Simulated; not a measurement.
# Dielectric response of AlP (110) films, part 4 of 5

Aim: the electronic and static ε of zincblende AlP (110) from films of several thicknesses in a field.

Plane-wave DFT, PBE, built-in PAW (set soft_1); PAW set soft_1 (the session's first sound run).

So far, distance between the outer atoms (Å): step 6 (response with the atoms held, 10 atoms, units 5) 8.21; step 14 (16 atoms, units 8) 14.1.

### Step 18. Atoms held, 24 atoms, units 12, field 0.05 V/Å

File input.yaml:

```yaml
crystal:
  lattice:
    - [3.86080303, 0.0, 0.0]
    - [0.0, 5.46, 0.0]
    - [0.0, 0.0, 39.234416639]
  atoms:
    - { symbol: Al, position: [0.5, 0.5642020017, 0.2371013052] }
    - { symbol: P, position: [0.0, 0.7692213781, 0.2206242717] }
    - { symbol: Al, position: [0.0, -0.0132527507, 0.2730921546] }
    - { symbol: P, position: [0.5, 0.2396840021, 0.27602636] }
    - { symbol: Al, position: [0.5, 0.4914682274, 0.3260104723] }
    - { symbol: P, position: [0.0, 0.7458346637, 0.3246090677] }
    - { symbol: Al, position: [0.0, -0.0096994988, 0.3748746237] }
    - { symbol: P, position: [0.5, 0.2426438297, 0.3755790283] }
    - { symbol: Al, position: [0.5, 0.4915658173, 0.4253354746] }
    - { symbol: P, position: [0.0, 0.7436357369, 0.4249895627] }
    - { symbol: Al, position: [0.0, -0.0086999531, 0.4749287017] }
    - { symbol: P, position: [0.5, 0.2433965622, 0.4751672742] }
    - { symbol: Al, position: [0.5, 0.4913000461, 0.5250712979] }
    - { symbol: P, position: [0.0, 0.7433965625, 0.5248327281] }
    - { symbol: Al, position: [0.0, -0.0084341873, 0.5746645253] }
    - { symbol: P, position: [0.5, 0.243635735, 0.575010439] }
    - { symbol: Al, position: [0.5, 0.4903004956, 0.6251253765] }
    - { symbol: P, position: [0.0, 0.7426438265, 0.6244209715] }
    - { symbol: Al, position: [0.0, -0.0085317782, 0.6739895278] }
    - { symbol: P, position: [0.5, 0.2458346597, 0.675390931] }
    - { symbol: Al, position: [0.5, 0.4867472464, 0.7269078457] }
    - { symbol: P, position: [0.0, 0.7396839984, 0.7239736382] }
    - { symbol: Al, position: [0.0, 0.0642020005, 0.7628986946] }
    - { symbol: P, position: [0.5, 0.2692213785, 0.7793757278] }
kpoints:
  mp_grid: { grid: [8, 6, 1] }
hamiltonian:
  xc: pbe
  pseudopotentials: { kind: paw, paw: { folder: soft_1 } }
scf:
  occupations: { method: fixed }
  convergence: { dr2_threshold: 1.0e-10 }
efield:
  axis: 3
  dipole_correction: true
  ramp_position: 0.97
  ramp_width: 0.06
  amplitude: 0.05
output:
  write_potential: true
  write_density: true
  volumetric_format: npy
```

Launch:

```sh
dft run input.yaml --threads 4 --pin off --max-ram 8192MiB --backend cpu --events-out ev --progress --plain --runs-dir out
```

Numbers of over 12 decimals in the logs are rounded to 6 here.

Output:

```text
[...]
Crystal: 24 atoms, lattice volume = 827.061 Å³
Basis set: ecut = 420 eV, 16189 PW (Γ)
Bands: 72, of which v1, the nominal top of the filled ones, is band 48 counted from 1 (47 counted from 0)
Symmetry: 2 space group operations
k-points: 20 of 48 (time reversal used)
[...]
k-point 0: bands = [... 44 lower, 0.5862, 0.6176, 0.6615, 0.7221, 2.3410, 2.5824, 2.8826, 3.1785, ... 20 higher]
  k-point 1: bands = [... 44 lower, 0.4658, 0.4669, 0.5218, 0.5246, 2.5009, 2.7351, 3.0374, 3.3449, ... 20 higher]
  k-point 2: bands = [... 44 lower, 0.1161, 0.1478, 0.2907, 0.3921, 2.9130, 3.1099, 3.4075, 3.5827, ... 20 higher]
  k-point 19: bands = [... 44 lower, -0.1396, -0.0849, 0.2341, 0.3455, 2.8528, 2.9639, 3.6910, 3.7121, ... 20 higher]
[key lines of the parts left out:]
SCF converged after 14 iterations
Free energy (F): -15530.941885 eV
Fermi energy:    0.722105 eV
Dipole field:    D = 0.027320 V/Å  (p = 0.124869 e·Å, saw-weighted, corrected)
```

Wall time 67 s (4 threads of Arm Neoverse V1, shared host); peak memory 2.2 GiB; 4.3 min of CPU time.

The dipole is 0.125 e·Å, and the gap on the mesh 1.105 eV.

### Step 19. Atoms held, 24 atoms, units 12, field -0.05 V/Å

Changes to input.yaml since step 18:

```diff
@@ -43,3 +43,3 @@
   ramp_width: 0.06
-  amplitude: 0.05
+  amplitude: -0.05
 output:
```

Output:

```text
[...]
Crystal: 24 atoms, lattice volume = 827.061 Å³
Basis set: ecut = 420 eV, 16189 PW (Γ)
Bands: 72, of which v1, the nominal top of the filled ones, is band 48 counted from 1 (47 counted from 0)
Symmetry: 2 space group operations
k-points: 20 of 48 (time reversal used)
[...]
k-point 0: bands = [... 44 lower, 0.5862, 0.6176, 0.6615, 0.7221, 2.3410, 2.5824, 2.8826, 3.1785, ... 20 higher]
  k-point 1: bands = [... 44 lower, 0.4658, 0.4669, 0.5218, 0.5246, 2.5009, 2.7351, 3.0374, 3.3449, ... 20 higher]
  k-point 2: bands = [... 44 lower, 0.1161, 0.1478, 0.2907, 0.3921, 2.9130, 3.1099, 3.4075, 3.5827, ... 20 higher]
  k-point 19: bands = [... 44 lower, -0.1396, -0.0849, 0.2341, 0.3455, 2.8528, 2.9639, 3.6910, 3.7121, ... 20 higher]
[key lines of the parts left out:]
SCF converged after 14 iterations
Free energy (F): -15530.941885 eV
Fermi energy:    0.722102 eV
Dipole field:    D = -0.027321 V/Å  (p = -0.124873 e·Å, saw-weighted, corrected)
```

Run time: 66 s. Hardware: 4 threads; peak memory 2.2 GiB; 4.3 min of CPU time.

The dipole is -0.125 e·Å, and the gap on the mesh 1.105 eV.

### Step 20. Response with the atoms held, 24 atoms, units 12

This step: plane-wave DFT, PBE, built-in PAW (set soft_1); response to a field along the normal, atoms held; PAW set soft_1.

Local field over the applied field, running mean. From the potentials at -0.05 and 0.05 V/Å; running mean over 1.93 Å, taken twice. Local field over applied field against z:

```csv
z (Å),local field over applied field
4,0.999
5,0.990
6,0.931
7,0.733
8,0.411
9,0.163
10,0.0955
11,0.110
12,0.114
13,0.113
14,0.117
15,0.121
16,0.121
17,0.121
18,0.122
19,0.122
20,0.122
21,0.122
22,0.122
23,0.121
24,0.121
25,0.119
26,0.114
27,0.114
28,0.113
29,0.0970
30,0.132
31,0.338
32,0.663
33,0.900
34,0.983
```

The induced dipole is that of a conductor 21.44 Å thick.

### Step 21. Field on, atoms free, 24 atoms, units 12, field 0.05 V/Å

This step: plane-wave DFT, PBE, built-in PAW (set soft_1); PAW set soft_1.

The same pair of relaxations in the field for this thickness.

Changes to input.yaml since step 19:

```diff
@@ -43,3 +43,6 @@
   ramp_width: 0.06
-  amplitude: -0.05
+  amplitude: 0.05
+relax:
+  f_tol: 0.0006
+  max_steps: 70
 output:
```

Output:

```text
[...]
Crystal: 24 atoms, lattice volume = 827.061 Å³
Basis set: ecut = 420 eV, 16189 PW (Γ), exchange–correlation on 54×80×540 points (8 copies of the dense FFT grid, shifted against one another)
Bands: 72, of which v1, the nominal top of the filled ones, is band 48 counted from 1 (47 counted from 0)
Symmetry: 2 space group operations
k-points: 20 of 48 (time reversal used)
[...]
- { symbol: Al, position: [0.5, 0.490245, 0.625136] }
    - { symbol: P, position: [0.0, 0.742588, 0.624410] }
    - { symbol: Al, position: [0.0, -0.00859501, 0.674006] }
    - { symbol: P, position: [0.5, 0.245764, 0.675371] }
    - { symbol: Al, position: [0.5, 0.486645, 0.726917] }
    - { symbol: P, position: [0.0, 0.739633, 0.723969] }
    - { symbol: Al, position: [0.0, 0.064129, 0.762934] }
    - { symbol: P, position: [0.5, 0.269239, 0.779365] }
[key lines of the parts left out:]
SCF converged after 8 iterations
Free energy (F): -15530.941389 eV
Fermi energy:    0.715800 eV
Dipole field:    D = 0.028083 V/Å  (p = 0.128358 e·Å, saw-weighted, corrected)
```

The job ended after 1.9 min (4 threads; peak memory 1.8 GiB).

Hardly anything moved in the relaxation; the energy changed by under 0.2 meV an atom.

The relaxation took 3 steps and lowered the energy by 8.8e-5 eV; the largest force on the free atoms ends at 2.8e-4 eV/Å.

The dipole is 0.128 e·Å, and the gap on the mesh 1.121 eV.

### Step 22. Field on, atoms free, 24 atoms, units 12, field -0.05 V/Å

The opposite sign, again from the field-free geometry; the difference of the two cancels what relaxes without a field.

Changes to input.yaml since step 21:

```diff
@@ -43,3 +43,3 @@
   ramp_width: 0.06
-  amplitude: 0.05
+  amplitude: -0.05
 relax:
```

Output:

```text
[...]
Crystal: 24 atoms, lattice volume = 827.061 Å³
Basis set: ecut = 420 eV, 16189 PW (Γ), exchange–correlation on 54×80×540 points (8 copies of the dense FFT grid, shifted against one another)
Bands: 72, of which v1, the nominal top of the filled ones, is band 48 counted from 1 (47 counted from 0)
Symmetry: 2 space group operations
k-points: 20 of 48 (time reversal used)
[...]
- { symbol: Al, position: [0.5, 0.490355, 0.625117] }
    - { symbol: P, position: [0.0, 0.742696, 0.624435] }
    - { symbol: Al, position: [0.0, -0.00847154, 0.673975] }
    - { symbol: P, position: [0.5, 0.245901, 0.675414] }
    - { symbol: Al, position: [0.5, 0.486853, 0.726901] }
    - { symbol: P, position: [0.0, 0.739748, 0.723983] }
    - { symbol: Al, position: [0.0, 0.064329, 0.762873] }
    - { symbol: P, position: [0.5, 0.269256, 0.779393] }
[key lines of the parts left out:]
SCF converged after 8 iterations
Free energy (F): -15530.941389 eV
Fermi energy:    0.715801 eV
Dipole field:    D = -0.028083 V/Å  (p = -0.128359 e·Å, saw-weighted, corrected)
```

Wall time 1.9 min (4 threads); peak memory 1.8 GiB; 7.7 min of CPU time.

No atom moved by 0.005 Å in the relaxation.

The relaxation took 3 steps and lowered the energy by 8.8e-5 eV; the largest force on the free atoms ends at 2.8e-4 eV/Å.

The dipole is -0.128 e·Å, and the gap on the mesh 1.121 eV.

### Step 23. Response with the atoms relaxed, 24 atoms, units 12

This step: plane-wave DFT, PBE, built-in PAW (set soft_1); response to a field along the normal, atoms relaxed; PAW set soft_1.

Numbers from this step:

| Quantity | Value |
| --- | --- |
| equivalent conductor thickness p/(ε₀AE) | 22.04 Å |
| inner field over outer field | 0.09608 |
| local ε in the middle | 10.41 |

Local field over the applied field, running mean. From the potentials at -0.05 and 0.05 V/Å; running mean over 1.93 Å, taken twice. Local field over applied field against z:

```csv
z (Å),local field over applied field
4,0.999
5,0.989
6,0.928
7,0.736
8,0.425
9,0.122
10,0.0269
11,0.0852
12,0.113
13,0.103
14,0.0874
15,0.0900
16,0.0979
17,0.0965
18,0.0929
19,0.0956
20,0.0967
21,0.0932
22,0.0938
23,0.0986
24,0.0950
25,0.0864
26,0.0950
27,0.111
28,0.0972
29,0.0388
30,0.0814
31,0.346
32,0.669
33,0.894
34,0.983
```

The induced dipole is that of a conductor 22.04 Å thick.

### Step 24. Electronic ε from the series

This step: plane-wave DFT, PBE, built-in PAW (set soft_1); permittivity from the thickness series, atoms held; PAW set soft_1.

Each added layer adds t(1 − 1/ε) to the dipole term, so the slope against thickness gives ε without a choice of where the film ends.

Numbers from this step:

```
slope                : 0.8776
intercept of the fit : 2.200 Å
ε of the interior    : 8.168
```

Equivalent conductor thickness against distance between the outer atoms:

```csv
distance between the outer atoms (Å),equivalent conductor thickness (Å)
8.21,9.4
14.09,14.6
21.92,21.4
```

By hand, from the thinnest and the thickest film: slope = (21.438 − 9.400) / (21.922 − 8.205) = 0.878, so ε = 1/(1 − 0.878) = 8.17.

### Step 25. Static ε from the series

This step: plane-wave DFT, PBE, built-in PAW (set soft_1); permittivity from the thickness series, atoms relaxed; PAW set soft_1.

The same fit for the relaxed films. The nearer its slope lies to 1, the more ε hangs on small errors.

Numbers from this step:

```yaml
slope: 0.9029
intercept_of_the_fit: 2.243 Å
eps_of_the_interior: 10.30
```

The equivalent conductor thickness by distance between the outer atoms:

```csv
distance between the outer atoms (Å),equivalent conductor thickness (Å)
8.21,9.65
21.92,22.0
```

By hand, from the thinnest and the thickest film: slope = (22.037 − 9.651) / (21.923 − 8.205) = 0.903, so ε = 1/(1 − 0.903) = 10.3. One nm of such a film has the capacitance of 3.9/10.3 = 0.38 nm of SiO₂ (its equivalent oxide thickness).

### Step 26. The bulk crystal

This step: plane-wave DFT, PBE, built-in PAW (set soft_1); PAW set soft_1.

System of this step: zincblende AlP. Symmetry: F-43m, No. 216, cubic system. Conventional cell: a = 5.460 Å, b = 5.460 Å, c = 5.460 Å, α = 90.00°, β = 90.00°, γ = 90.00°. Nearest to Al lie 4 P at 2.36 Å. P has 4 Al at 2.36 Å nearest. Farther neighbours are not listed.

Band edges are better read in the bulk than in a thin slab, where confinement and surface states shift them. The bulk run gives them against its mean potential.

File input.yaml:

```yaml
crystal:
  lattice:
    - [0.0, 2.73, 2.73]
    - [2.73, 0.0, 2.73]
    - [2.73, 2.73, 0.0]
  atoms:
    - { symbol: Al, position: [0.0, 0.0, 0.0] }
    - { symbol: P, position: [0.25, 0.25, 0.25] }
kpoints:
  mp_grid: { grid: [10, 10, 10] }
  band_path: { path: [VBM, CBM], npoints: 1 }
hamiltonian:
  xc: pbe
  pseudopotentials: { kind: paw, paw: { folder: soft_1 } }
scf:
  occupations: { method: fixed }
  convergence: { dr2_threshold: 1.0e-09 }
output:
  eigenvalues: true
checkpoint:
  write: bulk.run
  compress: false
  write_wavefunctions: false
```

Output:

```text
[...]
Crystal: 2 atoms, lattice volume = 40.693 Å³
Basis set: ecut = 420 eV, 821 PW (Γ)
Bands: 8, of which v1, the nominal top of the filled ones, is band 4 counted from 1 (3 counted from 0)
Symmetry: 24 space group operations
[...]
k-points: 47 of 1000 (time reversal used)
[...]
SCF iter   1: F=—  HF=-1294.715487 eV  |F-HF|=—  |Δ(HF+E_count)|=         —  Δρ=4.47e-2  dr2=1.06e0  ethr=3.10e-3  ⟨swp⟩=5.3  Hψ=2787  notcnv=0  defer=84
[...]
SCF iter   7: F=-1294.438426 eV  HF=-1294.438426 eV  |F-HF|=1.68e-10  |Δ(HF+E_count)|=   1.20e-8  Δρ=9.42e-7  dr2=5.30e-10  ethr=1.25e-11  ⟨swp⟩=4.8  Hψ=2749  notcnv=0
SCF 1 converged in 7 iterations: F = -1294.438426 eV  dr2 = 5.30e-10
[...]
SCF converged after 7 iterations
Free energy (F): -1294.438426 eV
[...]
Internal energy: -1294.438426 eV  (E = F + TS)
E sigma→0 (E₀):  -1294.438426 eV
Fermi energy:    5.032013 eV
[...]
--- Band table (eV; the first three rows and the last of 47) ---
[...]
```

The job ended after 1.4 s (4 threads; peak memory 0.28 GiB).

This step gave:

* gap on the k-mesh: 1.582 eV
* gap along the path: 1.582 eV
* smallest direct gap along the path: 3.309 eV
* gap, the smaller of path and mesh: 1.582 eV

The gap is 1.58 eV.

### Step 27. Band edges against the vacuum, levels PBE

This step: plane-wave DFT, PBE, built-in PAW (set soft_1); band edges against the vacuum, bulk levels by PBE; PAW set soft_1.

System of this step: AlP (110), 12 units. The cell holds 24 atoms: 12 Al and 12 P. Its edges and angles: a = 3.861 Å, b = 5.460 Å, c = 39.234 Å, α = 90.0°, β = 90.0°, γ = 90.0°. It derives from AlP (zincblende AlP). Vacuum lies along c.

The averaged potential in the middle of the thickest slab ties the bulk's levels to the vacuum level.

File align.yaml:

```yaml
surface:
  bulk: { run: bulk.run }
  slab: { run: end12.run, axis: 3 }
  face: plus
  period: 1.9304
```

Launch:

```sh
dft align-bands align.yaml -- --threads 4 --pin off
```

Output:

```text
plus face
ionisation energy 5.585 eV
electron affinity 4.003 eV
  bulk: levels by pbe on the potential of pbe; from 18.65 to 20.58 Å its average varies by 0.0589 eV and climbs by -0.0000; the bulk's density to 1.43 % (its layers are strained against the bulk's: take a thicker slab or side, or run the bulk at their strain)
  vacuum: slopes by 0.0000 eV/Å; line-up 7.9830 eV
  the slab's own level stands -0.052 eV from the bulk's
  of the slab's run: its band edges are its mesh's, and a band can turn off it. A run with kpoints.band_path: { path: [VBM, CBM], npoints: 1 } finds the zone's; the potential's macroscopic average varies by 0.0589 eV from 18.652 to 20.582 Å, more than 0.03 eV: the crystal is too thin there to have an interior, or the window reaches out of it, or the period is not the layers'
```

Run time: 0.06 s. Hardware: 4 threads.

Numbers from this step:

```yaml
ionisation_energy: 5.585 eV
electron_affinity: 4.003 eV
slab_level_shift: -0.05217 eV
```

Check by hand: ionisation energy less affinity, 5.58 − (4.00) = 1.58 eV, is the bulk gap at this level.

The program warns that the averaged potential varies by 0.06 eV in the slab's middle, which these edges carry as an error.

### Step 28. The bulk with HSE06, k-mesh 6×6×6

This step: plane-wave DFT, HSE06, built-in PAW (set soft_1); PAW set soft_1.

System of this step: zincblende AlP. It takes space group F-43m (No. 216, cubic). Conventional cell: a = 5.460 Å, b = 5.460 Å, c = 5.460 Å, α = 90.00°, β = 90.00°, γ = 90.00°. Nearest to Al lie 4 P at 2.36 Å. P has 4 Al at 2.36 Å nearest. Farther neighbours are not listed.

A hybrid functional removes part of the gap error, and is affordable in the small bulk cell.

input.yaml, the sections that differ from step 26:

```yaml
kpoints:
  mp_grid: { grid: [6, 6, 6] }
hamiltonian:
  xc: hse06
  pseudopotentials: { kind: paw, paw: { folder: soft_1 } }
scf:
  occupations: { method: fixed }
  convergence: { dr2_threshold: 1.0e-08 }
checkpoint:
  write: bulk-hse.run
  compress: false
  write_wavefunctions: false
# crystal, output: as in step 26
```

Launch:

```sh
dft run input.yaml --threads 4 --pin off --max-ram 8192MiB --backend cpu --events-out ev --progress --plain --runs-dir out
```

Output:

```text
[...]
davidson cushion auto → on  (no smearing: the cushion is to keep the highest requested band from converging to the state above it; pin scf.eigensolver.cushion to override)
Crystal: 2 atoms, lattice volume = 40.693 Å³
Basis set: ecut = 420 eV, 821 PW (Γ)
Bands: 8, of which v1, the nominal top of the filled ones, is band 4 counted from 1 (3 counted from 0)
Symmetry: 24 space group operations
[...]
k-points: 16 of 216 (time reversal used)
[...]
SCF iter   1: F=—  HF=-1294.694981 eV  |F-HF|=—  |Δ(HF+E_count)|=         —  Δρ=4.49e-2  dr2=1.06e0  ethr=1.00e-1  ⟨swp⟩=4.8  Hψ=527  notcnv=0
[...]
SCF iter   4: F=-1294.423000 eV  HF=-1294.422976 eV  |F-HF|=2.34e-5  |Δ(HF+E_count)|=   8.00e-4  Δρ=4.31e-4  dr2=6.57e-5  ethr=1.44e-4  ⟨swp⟩=2.2  Hψ=324  notcnv=0  defer=1
SCF 1 stopped early in 4 iterations: F = -1294.423000 eV  dr2 = 6.57e-5
[...]
Exchange kernel: α = 0.2500, screened, ω = 0.2079 Å⁻¹, Wigner–Seitz truncation, v(0) = 1046.4395 eV·Å³, q-mesh 6×6×6, nearest image of the exchange supercell L = 23.16 Å, pair-density grid 15×15×15, without the augmentation charges, whose exchange is taken in its separable form by FFT convolution over the k-point mesh (sized by the pseudopotential files, 24×24×24 at the most), smooth part of the exact exchange by density-matrix convolution
Frozen-core exchange: fock
SCF iter   1: F=—  HF=-1295.444207 eV  |F-HF|=—  |Δ(HF+E_count)|=         —  Δρ=2.85e-3  dr2=3.12e-3  ethr=8.21e-6  ⟨swp⟩=6.1  Hψ=678  notcnv=0
[...]
SCF iter   5: F=-1295.444848 eV  HF=-1295.444849 eV  |F-HF|=8.93e-7  |Δ(HF+E_count)|=   3.71e-5  Δρ=7.05e-5  dr2=1.92e-6  ethr=2.02e-9  ⟨swp⟩=4.9  Hψ=599  notcnv=0
SCF 2 stopped early in 5 iterations: F = -1295.444848 eV  dr2 = 1.92e-6
[...]
hybrid outer 1: dexx = +2.383e-3 eV, tail = 4.78e-6 eV
[...]
Frozen-core exchange: fock
SCF iter   1: F=—  HF=-1295.444825 eV  |F-HF|=—  |Δ(HF+E_count)|=         —  Δρ=1.08e-5  dr2=4.17e-8  ethr=2.99e-7  ⟨swp⟩=2.0  Hψ=320  notcnv=0
[...]
SCF iter   2: F=-1295.444825 eV  HF=-1295.444825 eV  |F-HF|=8.21e-10  |Δ(HF+E_count)|=   8.98e-9  Δρ=3.52e-6  dr2=2.88e-9  ethr=1.65e-11  ⟨swp⟩=2.5  Hψ=820  notcnv=0
SCF 3 converged in 2 iterations: F = -1295.444825 eV  dr2 = 2.88e-9
hybrid outer 2: dexx = +1.030e-8 eV, tail = 6.00e-9 eV, Δε = 8.14e-4 eV (about 7.61e-5 eV left of the loop's levels)
hybrid SCF converged: 2 outer / 7 inner (+4 warm-up), last move |dexx| = 1.03e-8 eV, tail = 6.00e-9 eV
[...]
Free energy (F): -1295.444825 eV
Frozen-core exchange: fock
[...]
Internal energy: -1295.444825 eV  (E = F + TS)
E sigma→0 (E₀):  -1295.444825 eV
Fermi energy:    4.560196 eV
[...]
--- Band table (eV; the first three rows and the last of 16) ---
[...]
```

The job ended after 4 s (4 threads; peak memory 0.91 GiB).

This step gave:

* gap on the k-mesh: 2.267 eV

The gap is 2.27 eV.

### Step 29. Band edges against the vacuum, levels HSE06

This step: plane-wave DFT, PBE, built-in PAW (set soft_1); band edges against the vacuum, bulk levels by HSE06; PAW set soft_1.

System of this step: AlP (110), 12 units. The cell holds 24 atoms: 12 Al and 12 P. Cell: a = 3.861 Å, b = 5.460 Å, c = 39.234 Å, α = 90.0°, β = 90.0°, γ = 90.0°. It derives from AlP (zincblende AlP). Vacuum lies along c.

The same line-up with the hybrid's levels.

File align.yaml:

```yaml
surface:
  bulk: { run: bulk.run, levels_from: { run: bulk-hse.run } }
  slab: { run: end12.run, axis: 3 }
  face: plus
  period: 1.9304
```

Launch:

```sh
dft align-bands align.yaml -- --threads 4 --pin off
```

Output:

```text
plus face
ionisation energy 6.057 eV
electron affinity 3.790 eV
  bulk: levels by hse06 on the potential of pbe; from 18.65 to 20.58 Å its average varies by 0.0589 eV and climbs by -0.0000; the bulk's density to 1.43 % (its layers are strained against the bulk's: take a thicker slab or side, or run the bulk at their strain)
  vacuum: slopes by 0.0000 eV/Å; line-up 7.9830 eV
  of the bulk's run: of the levels' run: its band edges are its mesh's, and a band can turn off it. A run with kpoints.band_path: { path: [VBM, CBM], npoints: 1 } finds the zone's; its band edges are of a coarser mesh than the slab's or the interface's, whose density can shift them: a run under levels_from is taken as it is
[...]
```

The job ended after 0.09 s (4 threads).

Numbers from this step:

| Item | Value |
| --- | --- |
| ionisation energy | 6.057 eV |
| electron affinity | 3.790 eV |

Check by hand: ionisation energy less affinity, 6.06 − (3.79) = 2.27 eV, is the bulk gap at this level.

The program warns that the averaged potential varies by 0.06 eV in the slab's middle, which these edges carry as an error.

(Part 4 of 5 ends here.)

[Logs are printed without paths, hosts, clocks, repeated set-up lines and the standing remarks that a program may print on its own settings, such as how far it seeks lower states.]

[Hosts, paths, dates, database ids (printed as entryN), source tags and the programs' standing remarks are cut or masked in the printed files.]

[Maps of the electrostatic potential energy from the program leave out the sawtooth potential of an applied field or a dipole correction, so their vacuum need not be flat; planar profiles and work functions include it.]
